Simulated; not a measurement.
# H-BN-H chair monolayer in a perpendicular field, part 2 of 2

Aim: how the H-BN-H chair monolayer screens a field along its normal, and what the field does to its bands. A positive field points along +c.

Plane-wave DFT, PBE-D3(BJ), built-in PAW (the session's first sound run).

So far. Step 12 (Response at this level): The induced dipole is that of a conductor 3.51 Å thick. Step 13 (Same geometry, cutoff 420 eV, functional PBE): The dipole is -0.131 e·Å.

**14. Same geometry, cutoff 420 eV, functional PBE (run 2)**

The input, input.yaml:

```yaml
crystal:
  lattice:
    - [2.5835370283, 0.0, 0.0]
    - [-1.2917685142, 2.2374086981, 0.0]
    - [0.0, 0.0, 20.7477736882]
  atoms:
    - { symbol: H, position: [0.6666666667, 0.3333333333, 0.4337814811] }
    - { symbol: "N", position: [0.6666666667, 0.3333333333, 0.4836235261] }
    - { symbol: B, position: [0.3333333333, 0.6666666667, 0.5084968058] }
    - { symbol: H, position: [0.3333333333, 0.6666666667, 0.5662185189] }
kpoints:
  mp_grid: { grid: [12, 12, 1] }
hamiltonian:
  xc: pbe
scf:
  occupations: { method: fermi_dirac, width: 0.05 }
  convergence: { dr2_threshold: 1.0e-09 }
efield:
  axis: 3
  dipole_correction: true
  ramp_position: 0.9041
  ramp_width: 0.1918
  amplitude: -0.1
output:
  write_potential: true
  write_density: true
  volumetric_format: npy
```

Launch:

```sh
$ dft run input.yaml --threads 2 --pin off --max-ram 3072MiB --backend cpu --events-out ev --progress --plain --runs-dir out
```

Wall time 1.5 s (2 threads of AMD EPYC 7B13 (Zen 3), shared host); peak memory 0.38 GiB.

The dipole is -0.153 e·Å.

**15. Response at this level**

This step: plane-wave DFT, PBE, built-in PAW; response to a field along the normal, atoms held.

The induced dipole is that of a conductor 3.44 Å thick.

**16. Same geometry, cutoff 500 eV, functional r2SCAN**

This step: plane-wave DFT, r2SCAN, built-in PAW.

The geometry is kept and the functional is r2SCAN; other changes against the main runs: SCF threshold 1.0e-10 → 1.0e-09 eV, cutoff 420 → 500, k-mesh 18×18×1 → 12×12×1 and no dispersion term, which doesn't act on the electrons.

Changes to input.yaml since step 14:

```diff
@@ -13,3 +13,3 @@
 hamiltonian:
-  xc: pbe
+  xc: r2scan
 scf:
@@ -22,3 +22,3 @@
   ramp_width: 0.1918
-  amplitude: -0.1
+  amplitude: 0.1
 output:
```

Run time: 4.6 s. Hardware: 2 threads; peak memory 0.59 GiB.

The dipole is -0.136 e·Å.

**17. Same geometry, cutoff 500 eV, functional r2SCAN (run 2)**

Changes to input.yaml since step 16:

```diff
@@ -22,3 +22,3 @@
   ramp_width: 0.1918
-  amplitude: 0.1
+  amplitude: -0.1
 output:
```

Elapsed: 4.6 s, on 2 threads; peak memory 0.58 GiB; 8.8 s of CPU time.

The dipole is -0.157 e·Å.

**18. Response at this level**

This step: plane-wave DFT, r2SCAN, built-in PAW; response to a field along the normal, atoms held.

The induced dipole is that of a conductor 3.37 Å thick.

**19. Same geometry, cutoff 420 eV, functional HSE06**

This step: plane-wave DFT, HSE06, built-in PAW.

The geometry is kept and the functional is HSE06; other changes against the main runs: SCF threshold 1.0e-10 → 1.0e-09 eV, k-mesh 18×18×1 → 12×12×1 and no dispersion term, which doesn't act on the electrons.

Changes to input.yaml since step 17:

```diff
@@ -13,3 +13,3 @@
 hamiltonian:
-  xc: r2scan
+  xc: hse06
 scf:
@@ -22,3 +22,3 @@
   ramp_width: 0.1918
-  amplitude: -0.1
+  amplitude: 0.1
 output:
```

Run time: 43 s. Hardware: 2 threads; peak memory 2.5 GiB; 85 s of CPU time.

The dipole is -0.140 e·Å.

**20. Same geometry, cutoff 420 eV, functional HSE06 (run 2)**

Changes to input.yaml since step 19:

```diff
@@ -22,3 +22,3 @@
   ramp_width: 0.1918
-  amplitude: 0.1
+  amplitude: -0.1
 output:
```

Run time: 46 s. Hardware: 2 threads; peak memory 2.5 GiB; 90 s of CPU time.

The dipole is -0.161 e·Å.

**21. Comparing the runs**

Times are for 2 threads of AMD EPYC 7B13 (Zen 3), shared host. The series side by side:

| no. | functional | field | dipole along the normal (e·Å) | time | memory (GiB) |
| --- | --- | --- | --- | --- | --- |
| 1 | lda | 0.1 V/Å | -0.1287 | 1.6 s | 0.36 |
| 2 | lda | -0.1 V/Å | -0.1511 | 1.5 s | 0.36 |
| 3 | pbe | 0.1 V/Å | -0.1309 | 1.6 s | 0.37 |
| 4 | pbe | -0.1 V/Å | -0.1528 | 1.5 s | 0.38 |
| 5 | r2scan | 0.1 V/Å | -0.1360 | 4.6 s | 0.59 |
| 6 | r2scan | -0.1 V/Å | -0.1575 | 4.6 s | 0.58 |
| 7 | hse06 | 0.1 V/Å | -0.1400 | 43 s | 2.5 |
| 8 | hse06 | -0.1 V/Å | -0.1611 | 46 s | 2.5 |

**22. Response at this level**

This step: plane-wave DFT, HSE06, built-in PAW; response to a field along the normal, atoms held.

The induced dipole is that of a conductor 3.29 Å thick.

**23. A changed input**

This step: plane-wave DFT, PBE-D3(BJ), built-in PAW.

An input spoilt on purpose, to show how the run answers: it repeats the earlier run at 0.05 V/Å with crystal.lattice to [[4.88217735, 0.0, 0.0], [-2.44108868, 4.22808961, 0.0], [0.0, 0.0, 39.20760946]], and scf.max_iter set to 60.

The cell differs from the one that the last finished run ended in (a 2.584 → 4.882 Å, b 2.584 → 4.882 Å, c 20.748 → 39.208 Å).

The input, input.yaml:

```yaml
crystal:
  lattice:
    - [4.88217735, 0.0, 0.0]
    - [-2.44108868, 4.22808961, 0.0]
    - [0.0, 0.0, 39.20760946]
  atoms:
    - { symbol: H, position: [0.6666666667, 0.3333333333, 0.4337814811] }
    - { symbol: "N", position: [0.6666666667, 0.3333333333, 0.4836235261] }
    - { symbol: B, position: [0.3333333333, 0.6666666667, 0.5084968058] }
    - { symbol: H, position: [0.3333333333, 0.6666666667, 0.5662185189] }
kpoints:
  mp_grid: { grid: [18, 18, 1] }
  band_path:
    path: [[0, 0, 0], [0.5, 0, 0], [0.33333333, 0.33333333, 0], [0, 0, 0]]
    npoints: 16
hamiltonian:
  xc: pbe
  dispersion: d3bj
scf:
  occupations: { method: fermi_dirac, width: 0.05 }
  convergence: { dr2_threshold: 1.0e-10 }
  max_iter: 60
efield:
  axis: 3
  dipole_correction: true
  ramp_position: 0.97
  ramp_width: 0.06
  amplitude: 0.05
output:
  write_potential: true
  write_density: true
  volumetric_format: npy
```

Elapsed: 19 s, on 2 threads; peak memory 1 GiB.

| quantity | this run | earlier run | difference |
| --- | --- | --- | --- |
| dipole along the normal (e·Å) | -0.01569 | -0.1364 | 0.12 |

It moves by +0.121 e·Å.

The fault (a lattice typed in bohr) shows in the results, which are not taken further.

**24. Varying the input: scf.algorithm = "direct_min"**

Another changed input: it repeats the earlier run at 0.05 V/Å with scf.algorithm to direct_min.

Changes to input.yaml since step 23:

```diff
@@ -2,5 +2,5 @@
   lattice:
-    - [4.88217735, 0.0, 0.0]
-    - [-2.44108868, 4.22808961, 0.0]
-    - [0.0, 0.0, 39.20760946]
+    - [2.5835370283, 0.0, 0.0]
+    - [-1.2917685142, 2.2374086981, 0.0]
+    - [0.0, 0.0, 20.7477736882]
   atoms:
@@ -21,3 +21,3 @@
   convergence: { dr2_threshold: 1.0e-10 }
-  max_iter: 60
+  algorithm: direct_min
 efield:
```

Elapsed: 6.1 s, on 2 threads; peak memory 0.41 GiB.

This step gave:

```
gap on the k-mesh                  : 2.763 eV
dipole along the normal            : -0.1364 e·Å
gap along the path                 : 2.763 eV
smallest direct gap along the path : 2.763 eV
gap, the smaller of path and mesh  : 2.763 eV
```

The electronic bands at the labelled points (eV, zero at the Fermi level of the run, which the smearing sets inside the gap):

| point | band 2 | band 3 | band 4 | band 5 | band 6 | band 7 | band 8 | band 9 |
| --- | --- | --- | --- | --- | --- | --- | --- | --- |
| Γ | -9.64 | -3.07 | -1.39 | -1.39 | 1.38 | 2.67 | 4.17 | 6.01 |
| halfway | -8.65 | -5.32 | -2.72 | -2.37 | 2.87 | 4.44 | 5.86 | 7.54 |
| M | -9.17 | -6.94 | -3.73 | -2.04 | 6.06 | 7.37 | 8.18 | 9.64 |
| halfway | -8.78 | -6.79 | -5.27 | -1.92 | 6.83 | 7.64 | 9.14 | 10.43 |
| K | -7.89 | -7.29 | -6.48 | -1.81 | 7.48 | 8.08 | 9.56 | 10.72 |
| halfway | -8.39 | -5.70 | -3.73 | -2.19 | 3.36 | 5.04 | 6.44 | 8.11 |
| Γ | -9.64 | -3.07 | -1.39 | -1.39 | 1.38 | 2.67 | 4.17 | 6.01 |

| quantity | this run | earlier run | difference |
| --- | --- | --- | --- |
| dipole along the normal (e·Å) | -0.1364 | -0.1364 | -6.3e-7 |
| gap along the path (eV) | 2.763 | 2.763 | 6.0e-6 |
| smallest direct gap along the path (eV) | 2.763 | 2.763 | 6.0e-6 |
| gap on the k-mesh (eV) | 2.763 | 2.763 | 4.9e-6 |

Nothing in the table moves by 0.01 in its unit (for the dipole 0.5 % and 5e-5 e·Å). The run took 13 SCF cycles against 11.

The path shows a direct gap of 2.76 eV (valence top at Γ, conduction bottom at Γ).

**25. Summary of results**

```json
{"gap without field": "2.85 eV", "ionisation energy, upper face": "8.20 eV", "electron affinity, upper face": "5.35 eV", "step between the vacuum levels": "4.44 eV", "equivalent conductor thickness, atoms held": "3.45 Å", "equivalent conductor thickness, LDA": "3.51 Å", "equivalent conductor thickness, PBE": "3.44 Å", "equivalent conductor thickness, r2SCAN": "3.37 Å", "equivalent conductor thickness, HSE06": "3.29 Å"}
```

The induced dipole equals that of a perfect conductor 3.45 Å thick, while the outer atoms lie 2.75 Å apart; an out-of-plane ε follows only once a thickness t is chosen, by 1 − 1/ε = 3.45 Å / t. The two faces differ: the vacuum level above lies 4.44 eV higher than the one below. The gap goes from 2.85 eV to 2.24 eV at 0.3 V/Å. In a field the lowest empty level of a wide-gap layer can be a state in the vacuum, whose place depends on the cell. Across the functionals the thickness runs from 3.29 to 3.51 Å; those runs use a coarser k-mesh, so they are to be compared with each other. With the field reversed the gap is 2.93 eV at -0.05 V/Å. Semilocal functionals give gaps that are too small, and excitons are not included.

[Logs are printed without paths, hosts, clocks, repeated set-up lines and the standing remarks that a program may print on its own settings, such as how far it seeks lower states.]

[Hosts, paths, dates, database ids (printed as entryN), source tags and the programs' standing remarks are cut or masked in the printed files.]

[Maps of the electrostatic potential energy from the program leave out the sawtooth potential of an applied field or a dipole correction, so their vacuum need not be flat; planar profiles and work functions include it.]
